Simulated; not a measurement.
# 1T-BiSBr monolayer in a perpendicular field, part 2 of 4

What dipole does a perpendicular field induce in the 1T-BiSBr monolayer, and does the gap follow? A positive field points along +c.

Plane-wave DFT, LDA, built-in PAW (the session's first sound run).

So far. Step 2 (Relaxing the slab): The lattice constant a goes from 4.156 to 3.990 Å.

## (3) Atoms held, field 0

A sawtooth potential applies the field, turning back in the middle of the vacuum. With the dipole correction the typed value is the field outside the slab. The induced dipole is small, so the SCF threshold is tight.

The cell differs from the one that the last finished run ended in (c 29.600 → 21.333 Å).

Contents of input.yaml:

```yaml
crystal:
  lattice:
    - [3.9895178498, 0.0, 0.0]
    - [-1.9947589249, 3.4550238068, 0.0]
    - [0.0, 0.0, 21.332856434]
  atoms:
    - { symbol: Br, position: [0.6666666667, 0.3333333333, 0.4218844311] }
    - { symbol: Bi, position: [0.0, 0.0, 0.5122523862] }
    - { symbol: S, position: [0.3333333333, 0.6666666667, 0.5781155689] }
kpoints:
  mp_grid: { grid: [12, 12, 1] }
  band_path:
    path: [[0, 0, 0], [0.5, 0, 0], [0.33333333, 0.33333333, 0], [0, 0, 0]]
    npoints: 16
hamiltonian:
  xc: lda
scf:
  occupations: { method: fermi_dirac, width: 0.05 }
  convergence: { dr2_threshold: 1.0e-10 }
efield:
  axis: 3
  dipole_correction: true
  ramp_position: 0.97
  ramp_width: 0.06
  amplitude: 0
output:
  dos: { projected: true, e_range: [-6, 5] }
  bader: true
  write_potential: true
  write_density: true
  volumetric_format: npy
  elf: true
```

Launch:

```console
$ dft run input.yaml --threads 4 --pin off --max-ram 6144MiB --backend cpu --events-out ev --progress --plain --runs-dir out
```

Numbers of over 12 decimals in the logs are rounded to 6 here.

The program printed:

```text
[...]
Crystal: 3 atoms, lattice volume = 294.050 Å³
Basis set: ecut = 420 eV, 5795 PW (Γ)
Bands: 18, of which v1, the nominal top of the filled ones, is band 14 counted from 1 (13 counted from 0)
Symmetry: 6 space group operations
[...]
k-points: 19 of 144 (time reversal used)
[...]
SCF iter   1: F=—  HF=-15650.633311 eV  |F-HF|=—  |Δ(HF+E_count)|=         —  Δρ=3.04e-3  dr2=3.99e-2  ethr=1.77e-3  p=0.019 e·Å  D=1.20e-2 V/Å  ΔV_dip=-0.26 eV  dr2_dipole=3.99e-7  V_vac-E_F(+/−)=5.64/5.89 eV  ⟨swp⟩=10.4  Hψ=2415  notcnv=0
efield: sawtooth ramp at fractional position 0.9700 (set: `efield.ramp_position`, or a place that a band, a saddle search or an elastic batch's reference lends), width 0.0600; the density the first Hamiltonian is built on has a dipole p = 0.019 e·Å; the dipole correction subtracts the counter field D = 1.20e-2 V/Å, which shifts the + side's vacuum level by -0.26 eV against the − side's; the planar-averaged density in the ramp window peaks in size at 1.8e-6 e/Å³
[...]
SCF iter   2: F=—  HF=-15650.627237 eV  |F-HF|=—  |Δ(HF+E_count)|=   6.07e-3  Δρ=1.46e-3  dr2=1.95e-2  ethr=1.43e-4  p=0.016 e·Å  D=1.00e-2 V/Å  ΔV_dip=-0.21 eV  dr2_dipole=4.70e-3  V_vac-E_F(+/−)=5.63/5.85 eV  ⟨swp⟩=2.9  Hψ=701  notcnv=0
[...]
SCF iter  10: F=-15650.624629 eV  HF=-15650.624629 eV  |F-HF|=3.64e-12  |Δ(HF+E_count)|=  3.09e-11  Δρ=5.38e-8  dr2=2.23e-11  ethr=1.00e-12  p=-0.004 e·Å  D=-2.30e-3 V/Å  ΔV_dip=0.05 eV  dr2_dipole=3.57e-12  V_vac-E_F(+/−)=5.80/5.75 eV  ⟨swp⟩=5.1  Hψ=1064  notcnv=0
SCF 1 converged in 10 iterations: F = -15650.624629 eV  dr2 = 2.23e-11
[...]
NSCF: frozen V_eff on 49 k-points
efield: sawtooth ramp at fractional position 0.9700 (kept from the solve that this one continues, or follows in the run), width 0.0600; the density the first Hamiltonian is built on has a dipole p = -0.004 e·Å; the dipole correction subtracts the counter field D = -2.30e-3 V/Å, which shifts the + side's vacuum level by +0.05 eV against the − side's; the planar-averaged density in the ramp window peaks in size at 6.9e-7 e/Å³
[...]
SCF converged after 10 iterations
Free energy (F): -15650.624629 eV
[...]
Internal energy: -15650.624629 eV  (E = F + TS)
E sigma→0 (E₀):  -15650.624629 eV
Fermi energy:    -2.238874 eV
Dipole field:    D = -0.002301 V/Å  (p = -0.003739 e·Å, saw-weighted, corrected)
Work function:   Φ+ = 5.7962 eV   Φ− = 5.7471 eV
Levels:          The Fermi level and band energies are counted from a zero that moves with the ramp; work functions are not
[...]
--- Band table (eV; the first three rows and the last of 19) ---
  k-point 0: bands = [... 10 lower, -4.5836, -4.1283, -4.1283, -3.6031, -1.4663, -0.0330, -0.0330, 2.9190]
  k-point 1: bands = [... 10 lower, -4.7255, -4.3849, -4.1125, -3.3455, -1.1667, -0.1116, 0.0849, 3.0756]
  k-point 2: bands = [... 10 lower, -5.0318, -4.5664, -4.1262, -3.1751, -0.8097, 0.1155, 0.3671, 3.2564]
  k-point 18: bands = [... 10 lower, -6.5507, -4.7239, -4.5016, -3.5098, 0.4708, 0.8226, 1.4037, 4.6067]
--- Bader charges: 3 sites ---
  site symbol  charge [e]  shift [e]
     0     Br     -0.4945     0.0000
     1     Bi      1.2328     0.0003
     2      S     -0.7383     0.0003
  estimated error of the sums over rays = 3.4e-4 e
```

Wall time 29 s (4 threads of Arm Neoverse N1, shared host); peak memory 0.53 GiB.

This step gave:

```
dipole along the normal            : -0.003739 e·Å
gap along the path                 : 1.669 eV
smallest direct gap along the path : 2.133 eV
step between the vacuum levels     : 0.04909 eV
ionisation energy, upper face      : 6.693 eV
electron affinity, upper face      : 5.024 eV
ionisation energy, lower face      : 6.643 eV
gap, the smaller of path and mesh  : 1.669 eV
```

Running mean over a fixed 2.5 Å (it still follows the layers) of the planar mean; the ramp of the sawtooth is left out. The electron's electrostatic potential energy less the Fermi level by z:

| z (Å) | electron's electrostatic potential energy less the Fermi level (eV) |
| --- | --- |
| 3.0 | 5.75 |
| 3.5 | 5.75 |
| 4.0 | 5.75 |
| 4.5 | 5.75 |
| 5.0 | 5.75 |
| 5.5 | 5.74 |
| 6.0 | 5.73 |
| 6.5 | 5.65 |
| 7.0 | 5.27 |
| 7.5 | 3.66 |
| 8.0 | 1.14 |
| 8.5 | -0.741 |
| 9.0 | -2.18 |
| 9.5 | -4.81 |
| 10.0 | -7.01 |
| 10.5 | -7.25 |
| 11.0 | -7.49 |
| 11.5 | -7.79 |
| 12.0 | -5.75 |
| 12.5 | -2.17 |
| 13.0 | 0.608 |
| 13.5 | 2.79 |
| 14.0 | 4.61 |
| 14.5 | 5.53 |
| 15.0 | 5.74 |
| 15.5 | 5.78 |
| 16.0 | 5.79 |
| 16.5 | 5.80 |
| 17.0 | 5.80 |
| 17.5 | 5.80 |
| 18.0 | 5.80 |

The density of states has structure finer than the step of the table below, so its rows give means over 0.25 eV, whole bins alone (the curve runs from -6 to 2.77 eV). Peaks (eV: height): -5.010: 6.94, -3.600: 6.67, -2.530: 7.41, -2.310: 15.9, -2.110: 17.2, -1.260: 9.81, 2.710: 3.92.

The density of states by energy, zero at the Fermi level of the run, which the smearing sets inside the gap; means over each step:

energy (eV), density of states (states/eV a cell) and a bar:
```
    -5.50        0.0 
    -5.25        0.7 ###
    -5.00        3.0 #############
    -4.75        1.4 ######
    -4.50        2.4 ##########
    -4.25        2.0 ########
    -4.00        2.3 ##########
    -3.75        3.2 #############
    -3.50        3.5 ##############
    -3.25        2.0 ########
    -3.00        1.5 ######
    -2.75        1.4 ######
    -2.50        4.5 ###################
    -2.25        7.2 ##############################
    -2.00        5.1 #####################
    -1.75        0.5 ##
    -1.50        1.6 #######
    -1.25        3.7 ################
    -1.00        2.4 ##########
    -0.75        0.0 
    -0.50        0.0 
    -0.25        0.0 
     0.00        0.0 
     0.25        0.0 
     0.50        0.0 
     0.75        0.0 
     1.00        0.2 #
     1.25        0.3 #
     1.50        0.8 ###
     1.75        2.5 ##########
     2.00        1.5 ######
     2.25        2.3 #########
     2.50        2.3 ##########
```

Projected DOS per atom over height of the atomic layer and energy from the Fermi level. Layers: Br Bi S from below.

Values in states/eV, 22 rows by 3 columns, each cell a mean:
```
0.28 1.43 0.61
0.24 1.32 0.45
0.30 1.24 0.41
0.08 0.43 0.09
0.03 0.13 0.02
0.00 0.00 0.00
0.00 0.00 0.00
0.00 0.00 0.00
0.00 0.00 0.00
0.52 0.30 1.23
0.82 0.38 1.26
0.62 0.07 0.58
3.62 0.19 3.02
1.83 0.23 1.20
0.82 0.30 0.43
1.27 0.63 0.75
1.44 0.84 0.83
0.78 0.69 0.60
0.67 0.66 0.53
0.78 0.97 0.72
0.01 0.01 0.01
0.00 0.00 0.00
```
Columns: height of the atomic layer (Å) from 9 to 12.3 (not evenly spaced); rows upwards: energy from the Fermi level (eV) from -5.96 to 2.77.

The electronic bands at the labelled points (eV, zero at the Fermi level of the run, which the smearing sets inside the gap):

| point | band 11 | band 12 | band 13 | band 14 | band 15 | band 16 | band 17 | band 18 |
| --- | --- | --- | --- | --- | --- | --- | --- | --- |
| Γ | -2.34 | -1.89 | -1.89 | -1.36 | 0.77 | 2.21 | 2.21 | 5.16 |
| halfway | -3.13 | -2.30 | -1.95 | -1.12 | 1.57 | 2.90 | 2.93 | 5.45 |
| M | -3.66 | -2.34 | -2.10 | -1.75 | 1.67 | 3.24 | 3.38 | 4.96 |
| halfway | -3.73 | -2.44 | -2.27 | -1.37 | 2.40 | 2.93 | 3.48 | 5.59 |
| K | -4.31 | -2.48 | -2.26 | -1.27 | 2.71 | 3.06 | 3.64 | 6.85 |
| halfway | -2.93 | -2.48 | -2.12 | -0.98 | 2.15 | 2.50 | 3.11 | 5.68 |
| Γ | -2.34 | -1.89 | -1.89 | -1.36 | 0.77 | 2.21 | 2.21 | 5.16 |

The electronic bands as a text plot (rows in eV, shown from -5.2 to 5.0 only):

```
    4.7 |                    +
    4.3 |
    3.9 |
    3.5 |             +++++++++++++++++++++++++++
    3.0 |          +++++++++++++++++++++++++++++ ++++++++
    2.6 |    ++++++                 ++++++++++++++++++   ++++
    2.2 |+++++++                 +++               ++++++++++++++
    1.8 |          ++++++++++++++                      +++
    1.4 |    ++++++                                       +++
    0.9 |++++                                                ++++
    0.5 |
    0.1 |
   -0.3 |
   -0.8 |    ****                                     ******
   -1.2 |****    *****             *******************      *****
   -1.6 |             *************
   -2.0 |*************************    *   ***********************
   -2.5 |********************************************************
   -2.9 |***   ****                                ****** *******
   -3.3 |   ***  ********                       ***      ****
   -3.7 |      **    *****************       ***      ****
   -4.2 |        ***            ****  *******      ****
   -4.6 |           **              ***** **********
   -5.0 |             **************************
         Γ                   M           K                      Γ
```

ELF in the ca plane at fractional y = 0.000, with atoms of Bi within 0.2 Å of it. It is the smooth field of the valence electrons, not physical close to the nuclei.

Ten even steps from '0' (0.00) to '9' (0.80), each cell a mean:
```
00000000000000000000135411353100000000000000
00000000000000000011124554542210000000000000
00000000000000002456432344334443100000000000
00000000000000024789863122357876420000000000
00000000000000135899984101478987521000000000
00000000000000125799974112468887421000000000
00000000000000013578742233346664210000000000
00000000000000001233223555433321000000000000
00000000000000000000125532442100000000000000
00000000000000000000135413253100000000000000
```
Columns run along c (16.0 Å, from fractional 0.09 to 0.84 of the cell), rows up along a (4.0 Å). Atoms in or near the plane, at fractional coordinates: Bi at (0.51, 0.00).

Electrostatic potential energy in the ca plane at fractional y = 0.000, with atoms of Bi within 0.2 Å of it. With pseudopotentials it is smooth inside the atoms' cores, unlike the true potential.

Ten even steps from '0' (-41 eV) to '9' (4 eV), each cell a mean:
```
99999999999999999999984000037899999999999999
99999999999999999999987300268999999999999999
99999999999999999999998766788999999999999999
99999999999999999999999888888999999999999999
99999999999999999998899999988899999999999999
99999999999999999998899999988899999999999999
99999999999999999999998877889999999999999999
99999999999999999999987532578999999999999999
99999999999999999999986100047999999999999999
99999999999999999999984000027899999999999999
```
Columns run along c (16.0 Å, from fractional 0.09 to 0.84 of the cell; values clipped at the 3rd and 97th percentile), rows up along a (4.0 Å). Atoms in or near the plane, at fractional coordinates: Bi at (0.51, 0.00).

Valence density in the ca plane at fractional y = 0.000, with atoms of Bi within 0.2 Å of it. It is the smooth field of the valence electrons, not physical close to the nuclei.

Ten steps, logarithmic in the rise over the least value, from '0' (0.0 e/Å³) to '9' (7.4 e/Å³), each cell a mean:
```
00000000000000000000125899863100000000000000
00000000000000000001123577642110000000000000
00000000000000000112222344332210000000000000
00000000000000000123322222223221000000000000
00000000000000001123332111233321000000000000
00000000000000000123322112223321000000000000
00000000000000000122222233322211000000000000
00000000000000000011123456432110000000000000
00000000000000000000124788752100000000000000
00000000000000000000125899963100000000000000
```
Columns run along c (16.0 Å, from fractional 0.09 to 0.84 of the cell), rows up along a (4.0 Å). Atoms in or near the plane, at fractional coordinates: Bi at (0.51, 0.00).

The gap is 1.67 eV, with the valence edge 6.69 eV and the conduction edge 5.02 eV under the upper vacuum level. Spin-orbit coupling, left out in this run, matters for the bands of elements this heavy.

## (4) Atoms held, field 0.05 V/Å

Edit input.yaml of step 3 so:

```diff
@@ -24,6 +24,4 @@
   ramp_width: 0.06
-  amplitude: 0
+  amplitude: 0.05
 output:
-  dos: { projected: true, e_range: [-6, 5] }
-  bader: true
   write_potential: true
@@ -31,2 +29 @@
   volumetric_format: npy
-  elf: true
```

The program printed:

```text
[...]
Crystal: 3 atoms, lattice volume = 294.050 Å³
Basis set: ecut = 420 eV, 5795 PW (Γ)
Bands: 18, of which v1, the nominal top of the filled ones, is band 14 counted from 1 (13 counted from 0)
Symmetry: 6 space group operations
[...]
k-points: 19 of 144 (time reversal used)
[...]
--- Band table (eV; the first three rows and the last of 19) ---
  k-point 0: bands = [... 10 lower, -4.5842, -4.1286, -4.1286, -3.5945, -1.4671, -0.0309, -0.0309, 2.8467]
  k-point 1: bands = [... 10 lower, -4.7257, -4.3852, -4.1132, -3.3396, -1.1667, -0.1098, 0.0871, 2.9789]
  k-point 2: bands = [... 10 lower, -5.0315, -4.5646, -4.1276, -3.1715, -0.8084, 0.1169, 0.3693, 3.2042]
  k-point 18: bands = [... 10 lower, -6.5519, -4.7277, -4.4992, -3.5097, 0.4731, 0.8247, 1.4053, 4.6232]
[key lines of the parts left out:]
SCF converged after 11 iterations
Free energy (F): -15650.624923 eV
Fermi energy:    -2.237588 eV
Dipole field:    D = 0.009526 V/Å  (p = 0.015479 e·Å, saw-weighted, corrected)
```

The job ended after 20 s (4 threads; peak memory 0.52 GiB; 40 s of CPU time).

The dipole is 0.0155 e·Å, 0.0192 e·Å from its value without field, and the gap 1.665 eV.

## (5) Single point, field -0.05 V/Å

Edit input.yaml of step 4 so:

```diff
@@ -24,3 +24,3 @@
   ramp_width: 0.06
-  amplitude: 0.05
+  amplitude: -0.05
 output:
```

The program printed:

```text
[...]
Crystal: 3 atoms, lattice volume = 294.050 Å³
Basis set: ecut = 420 eV, 5795 PW (Γ)
Bands: 18, of which v1, the nominal top of the filled ones, is band 14 counted from 1 (13 counted from 0)
Symmetry: 6 space group operations
[...]
k-points: 19 of 144 (time reversal used)
[...]
--- Band table (eV; the first three rows and the last of 19) ---
  k-point 0: bands = [... 10 lower, -4.5834, -4.1280, -4.1280, -3.6119, -1.4658, -0.0354, -0.0354, 2.8974]
  k-point 1: bands = [... 10 lower, -4.7256, -4.3847, -4.1118, -3.3516, -1.1670, -0.1136, 0.0826, 3.0260]
  k-point 2: bands = [... 10 lower, -5.0324, -4.5684, -4.1250, -3.1790, -0.8112, 0.1139, 0.3647, 3.2019]
  k-point 18: bands = [... 10 lower, -6.5499, -4.7202, -4.5042, -3.5101, 0.4683, 0.8203, 1.4019, 4.5887]
[key lines of the parts left out:]
SCF converged after 11 iterations
Free energy (F): -15650.625296 eV
Fermi energy:    -2.240354 eV
Dipole field:    D = -0.014128 V/Å  (p = -0.022958 e·Å, saw-weighted, corrected)
```

The job ended after 17 s (4 threads; peak memory 0.51 GiB).

The dipole is -0.0230 e·Å, -0.0192 e·Å from its value without field, and the gap 1.673 eV.

## (6) Single point, field 0.1 V/Å

Edit input.yaml of step 5 so:

```diff
@@ -24,3 +24,3 @@
   ramp_width: 0.06
-  amplitude: -0.05
+  amplitude: 0.1
 output:
```

The program printed:

```text
[...]
Crystal: 3 atoms, lattice volume = 294.050 Å³
Basis set: ecut = 420 eV, 5795 PW (Γ)
Bands: 18, of which v1, the nominal top of the filled ones, is band 14 counted from 1 (13 counted from 0)
Symmetry: 6 space group operations
[...]
k-points: 19 of 144 (time reversal used)
[...]
--- Band table (eV; the first three rows and the last of 19) ---
  k-point 0: bands = [... 10 lower, -4.5851, -4.1291, -4.1291, -3.5861, -1.4681, -0.0289, -0.0289, 2.7401]
  k-point 1: bands = [... 10 lower, -4.7262, -4.3856, -4.1142, -3.3339, -1.1669, -0.1083, 0.0891, 2.8596]
  k-point 2: bands = [... 10 lower, -5.0314, -4.5630, -4.1291, -3.1679, -0.8073, 0.1179, 0.3712, 3.0983]
  k-point 18: bands = [... 10 lower, -6.5533, -4.7317, -4.4970, -3.5098, 0.4752, 0.8265, 1.4067, 4.6382]
[key lines of the parts left out:]
SCF converged after 11 iterations
Free energy (F): -15650.626177 eV
Fermi energy:    -2.236485 eV
Dipole field:    D = 0.021351 V/Å  (p = 0.034695 e·Å, saw-weighted, corrected)
```

The job ended after 18 s (4 threads; peak memory 0.52 GiB; 40 s of CPU time).

The dipole is 0.0347 e·Å, 0.0384 e·Å from its value without field, and the gap 1.660 eV.

## (7) Atoms held, field 0.2 V/Å

Edit input.yaml of step 6 so:

```diff
@@ -24,3 +24,3 @@
   ramp_width: 0.06
-  amplitude: 0.1
+  amplitude: 0.2
 output:
```

The program printed:

```text
[...]
Crystal: 3 atoms, lattice volume = 294.050 Å³
Basis set: ecut = 420 eV, 5795 PW (Γ)
Bands: 18, of which v1, the nominal top of the filled ones, is band 14 counted from 1 (13 counted from 0)
Symmetry: 6 space group operations
[...]
k-points: 19 of 144 (time reversal used)
[...]
--- Band table (eV; the first three rows and the last of 19) ---
  k-point 0: bands = [... 10 lower, -4.5879, -4.1302, -4.1302, -3.5699, -1.4707, -0.0255, -0.0255, 2.4722]
  k-point 1: bands = [... 10 lower, -4.7279, -4.3866, -4.1163, -3.3229, -1.1680, -0.1060, 0.0924, 2.5779]
  k-point 2: bands = [... 10 lower, -5.0320, -4.5604, -4.1325, -3.1614, -0.8059, 0.1193, 0.3746, 2.8287]
  k-point 18: bands = [... 10 lower, -6.5567, -4.7404, -4.4929, -3.5105, 0.4786, 0.8295, 1.4090, 4.6629]
[key lines of the parts left out:]
SCF converged after 11 iterations
Free energy (F): -15650.631568 eV
Fermi energy:    -2.234841 eV
Dipole field:    D = 0.044996 V/Å  (p = 0.073119 e·Å, saw-weighted, corrected)
```

Elapsed: 18 s, on 4 threads; peak memory 0.51 GiB.

The dipole is 0.0731 e·Å, 0.0769 e·Å from its value without field, and the gap 1.652 eV.

## (8) Atoms held, field 0.3 V/Å

Edit input.yaml of step 7 so:

```diff
@@ -24,4 +24,6 @@
   ramp_width: 0.06
-  amplitude: 0.2
+  amplitude: 0.3
 output:
+  dos: { projected: true, e_range: [-6, 5] }
+  bader: true
   write_potential: true
@@ -29 +31,2 @@
   volumetric_format: npy
+  elf: true
```

The program printed:

```text
[...]
Crystal: 3 atoms, lattice volume = 294.050 Å³
Basis set: ecut = 420 eV, 5795 PW (Γ)
Bands: 18, of which v1, the nominal top of the filled ones, is band 14 counted from 1 (13 counted from 0)
Symmetry: 6 space group operations
[...]
k-points: 19 of 144 (time reversal used)
[...]
k-point 2: bands = [... 10 lower, -5.0336, -4.5585, -4.1366, -3.1555, -0.8055, 0.1195, 0.3772, 2.4893]
  k-point 18: bands = [... 10 lower, -6.5612, -4.7498, -4.4896, -3.5120, 0.4812, 0.8315, 1.4105, 4.6795]
--- Bader charges: 3 sites ---
  site symbol  charge [e]  shift [e]
     0     Br     -0.5105     0.0000
     1     Bi      1.2292     0.0003
     2      S     -0.7187     0.0003
  estimated error of the sums over rays = 2.9e-4 e
[key lines of the parts left out:]
SCF converged after 11 iterations
Free energy (F): -15650.640800 eV
Fermi energy:    -2.233956 eV
Dipole field:    D = 0.068640 V/Å  (p = 0.111542 e·Å, saw-weighted, corrected)
```

Elapsed: 29 s, on 4 threads; peak memory 0.52 GiB; 68 s of CPU time.

The dipole is 0.112 e·Å, 0.115 e·Å from its value without field, and the gap 1.643 eV.

[end of part 2 of 4]

[Logs are printed without paths, hosts, clocks, repeated set-up lines and the standing remarks that a program may print on its own settings, such as how far it seeks lower states.]

[Hosts, paths, dates, database ids (printed as entryN), source tags and the programs' standing remarks are cut or masked in the printed files.]

[Maps of the electrostatic potential energy from the program leave out the sawtooth potential of an applied field or a dipole correction, so their vacuum need not be flat; planar profiles and work functions include it.]

[The density of states shown here was stored with 400 of the rows of the run's finer table, so its peaks can read low, often by over a quarter, or be missed, and its means over a window can be off by a tenth or more.]
